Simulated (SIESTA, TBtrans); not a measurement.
# 21 atomic layers of InAs(001), As-terminated, between W(100) leads (relaxed at zero bias, lead layers held): electron transport, part 3 of 3

Which level of theory is enough for the transmission of 21 atomic layers of InAs(001), As-terminated, between W(100) leads (relaxed at zero bias, lead layers held)? The current runs along the third cell vector; the first and last atoms are layers of the leads.

SIESTA 5.4.2 and TBtrans 5.4.2; PBE, numerical atomic orbitals (DZP), PseudoDojo norm-conserving files converted to PSML; other levels are named step by step (the session's first sound run).

So far, conductance (G₀): step 5 (transmission at zero bias, case PBE, DZP, periodic) 0.00241. Also open channels of the lead: step 5 2.17.

## 7. T(E) at 0 V, case basis SZP

This step: PBE, numerical atomic orbitals (SZP), PseudoDojo norm-conserving files converted to PSML; Hamiltonian of the periodic cell between leads' self-energies (TBtrans 5.4.2).

TBT.fdf reads:

```
TS.Voltage 0 eV
TBT.HS DEV.TSHS
%block TBT.k
  6 0 0 0.0
  0 6 0 0.0
  0 0 1 0.0
%endblock TBT.k
%block TBT.Contour.line
  from -1.02 eV to 1.02 eV
  delta 0.04 eV
  method mid-rule
%endblock TBT.Contour.line
TBT.T.Bulk true
TBT.DOS.Gf true
TBT.T.Eig 3
TBT.Elecs.Eta 0.0001 eV
%include DEV.fdf
```

On the command line:

```console
OMP_NUM_THREADS=1 mpirun -n 4 tbtrans TBT.fdf > szp.tbt0.out
```

Log:

```text
[set-up: chosen lines alone; mixer, timer, moment and ruler lines and repeats of a warning are left out throughout]
                           *  WELCOME TO TBtrans  *
reinit: Reading from file TBT.fdf
reinit: System Label: DEV
tbt: Number of transport k-points = 20
tbt: Electronic temperature (reference)             =  300.0000 K
tbt: No applied bias
tbt:           >> Electrodes <<
tbt: >> Left
tbt:   Chemical shift                               =    0.000000 eV
tbt:   Electronic temperature                       =  300.000000 K
[...]
tbt:   Electronic temperature                       =  300.000000 K
tbt:   Electrode self-energy imaginary Eta          =  0.1000E-03 eV
ts:              >> TBtrans contour <<
 Left principal cell is perfect!
 Right principal cell is perfect!
Region (31): [A]-device
  [ 9 -- 39 ]
  [ 1 -- 8 ]
  [ 9 -- 14 ]
  [ 40 -- 47 ]
  [ 32 -- 39 ]
Region (6): [TRI] device region
tbt: [memory] sum of electrode and sparse: 13.759 MB
tbt: Estimated file size of DEV.TBT.nc: 2.490 MB
[...]
Currents (ensure entire Fermi function window):
Left -> Right, V [V] / I [A]:  0.00000     V /  0.00000     A
Left -> Right, V [V] / P [W]:  0.00000     V /  0.00000     W
```

Run time: 37 s. Hardware: 4 MPI ranks of Arm Neoverse V1, shared host; peak memory 0.24 GiB.

This step gave:

```
transmission at the Fermi level : 0.001130
open channels of the lead       : 2.277
conductance                     : 0.002235 G₀
conductance per area            : 8.56e11 S/m²
```

One spin. The transmission by energy, zero at the Fermi level:

| energy (eV) | transmission |
| --- | --- |
| -1.000 | 0.00203 |
| -0.920 | 0.0478 |
| -0.880 | 0.0119 |
| -0.800 | 0.00226 |
| -0.760 | 0.0145 |
| -0.720 | 0.00110 |
| -0.640 | 6.7e-4 |
| -0.600 | 6.1e-5 |
| -0.520 | 5.6e-5 |
| -0.440 | 5.5e-4 |
| -0.360 | 0.00550 |
| -0.320 | 1.4e-4 |
| -0.240 | 3.3e-4 |
| -0.160 | 4.1e-4 |
| -0.120 | 0.0144 |
| -0.040 | 0.00309 |
| 0.000 | 0.00113 |
| 0.040 | 0.00243 |
| 0.120 | 4.4e-4 |
| 0.160 | 4.3e-4 |
| 0.240 | 4.8e-4 |
| 0.320 | 0.00422 |
| 0.360 | 0.00564 |
| 0.440 | 0.0154 |
| 0.520 | 0.0233 |
| 0.600 | 0.0913 |
| 0.640 | 0.0732 |
| 0.720 | 0.153 |
| 0.800 | 0.116 |
| 0.880 | 0.0511 |
| 0.920 | 0.0948 |
| 1.000 | 0.152 |

The conductance is 0.00223 G0, 7.2 % under that of the case PBE, DZP, periodic. That is a thermal mean; T at the Fermi level itself gives 0.00113 G0, and T(E) is not smooth near it. A single transverse k-point gives 43 % of T at the Fermi level, so the value hangs on the mesh. Per area that is a resistance of 1.17 Ω µm².

## 8. Levels compared

This step: transmission of one junction over levels of basis, functional and code, with cost (SIESTA post-processed).

The levels are set side by side. They share one geometry, unless a row names other leads, so they differ by the settings that each row names.

Times from shared hosts. Ladder, by row:

| level | program | T at E_F, sum over listed spins | conductance (G0) | r.m.s. of T(E) from the first row | core-minutes, all zero-bias steps |
| --- | --- | --- | --- | --- | --- |
| PBE, DZP, periodic | TBtrans | 0.001268 | 0.002409 | 0 | 76.78 |
| basis SZP | TBtrans | 0.00113 | 0.002235 | 0.02225 | 36.82 |

1e-10 stands for smaller values and for energies where a level's lead has no channel. Transmission against energy, zero at the Fermi level:

| energy (eV) | PBE, DZP, periodic | basis SZP |
| --- | --- | --- |
| -1.000 | 0.00172 | 0.00203 |
| -0.960 | 0.00212 | 0.0218 |
| -0.880 | 0.0797 | 0.0119 |
| -0.840 | 0.00642 | 0.00293 |
| -0.800 | 0.00244 | 0.00226 |
| -0.720 | 0.102 | 0.00110 |
| -0.680 | 7.1e-4 | 3.6e-4 |
| -0.640 | 4.2e-4 | 6.7e-4 |
| -0.560 | 6.8e-5 | 3.3e-5 |
| -0.520 | 8.5e-5 | 5.6e-5 |
| -0.440 | 8.9e-4 | 5.5e-4 |
| -0.400 | 0.0152 | 0.00474 |
| -0.360 | 0.00384 | 0.00550 |
| -0.280 | 3.6e-4 | 2.1e-4 |
| -0.240 | 4.5e-4 | 3.3e-4 |
| -0.200 | 4.1e-4 | 3.2e-4 |
| -0.120 | 0.00599 | 0.0144 |
| -0.080 | 0.0132 | 0.00628 |
| -0.040 | 0.00375 | 0.00309 |
| 0.000 | 0.00127 | 0.00113 |
| 0.040 | 8.7e-4 | 0.00243 |
| 0.080 | 5.8e-4 | 4.9e-4 |
| 0.120 | 5.4e-4 | 4.4e-4 |
| 0.200 | 0.00241 | 4.5e-4 |
| 0.240 | 0.00438 | 4.8e-4 |
| 0.280 | 0.00487 | 5.3e-4 |
| 0.360 | 0.0116 | 0.00564 |
| 0.400 | 0.0219 | 0.0103 |
| 0.440 | 0.0338 | 0.0154 |
| 0.520 | 0.0302 | 0.0233 |
| 0.560 | 0.0390 | 0.0271 |
| 0.600 | 0.113 | 0.0913 |
| 0.640 | 0.0986 | 0.0732 |
| 0.680 | 0.172 | 0.103 |
| 0.720 | 0.157 | 0.153 |
| 0.800 | 0.0856 | 0.116 |
| 0.840 | 0.0481 | 0.0603 |
| 0.880 | 0.0572 | 0.0511 |
| 0.960 | 0.130 | 0.124 |
| 1.000 | 0.161 | 0.152 |

## 9. Results

| Item | Value |
| --- | --- |
| conductance, PBE, DZP, periodic | 0.00241 G₀ |
| conductance, basis SZP | 0.00223 G₀ |
| largest force component left on a free atom in the relaxation shown, at its settings | 0.0974 eV/Å |

What this shows: The conductance is 0.00241 G0 by PBE, DZP, periodic and spans 0.00223 (basis SZP) to 0.00241 G0 (PBE, DZP, periodic) over the 2 levels of the ladder counted here; side tests aren't counted. So the choice hardly matters here. In the case PBE, DZP, periodic the junction passes 0.11 % of what the lead's channels allow, which is tunnelling. A band edge or a sharp feature lies within a few thermal energies of the Fermi level, so the conductance differs from T(E_F), and it and the thermopower move with small shifts of the levels. Among rungs that give a conductance the cost spans 37 to 77 core-minutes on shared hosts, where costs within about 30 % count as alike and the number of cycles enters too; among the ladder's rungs the cheapest within 10 % of the conductance by PBE, DZP, periodic is basis SZP, a match at the Fermi level that need not hold over the whole curve. In the case basis SZP T(E) doesn't run one way near the Fermi level; it lies from 4.9e-4 to 0.0063 within 0.08 eV. The transverse mesh and the energy step were not refined, so the conductance is not shown to be converged. The join to the bulk electrodes is poor in 1 of the transmission runs shown, as the density of states beside them shows, so differences of a few per cent between cases aren't significant. The barrier is strained to the lead's lattice, with one termination and registry; semilocal functionals give it too small a gap. Spin-orbit coupling is left out. Of the session's 8 records, 1 is not shown: repeated electrode runs and relaxations, cycles of the same form as earlier ones, some side tests of settings, or summaries that rest on unsound runs.

[Logs are printed without paths, hosts, clocks, repeated set-up lines and the standing remarks that a program may print on its own settings, such as how far it seeks lower states.]

[Hosts, paths, dates, database ids (printed as entryN), source tags and the programs' standing remarks are cut or masked in the printed files.]

[The hand estimate by Mott's formula is printed only where it lies within 25 % of the full integral.]
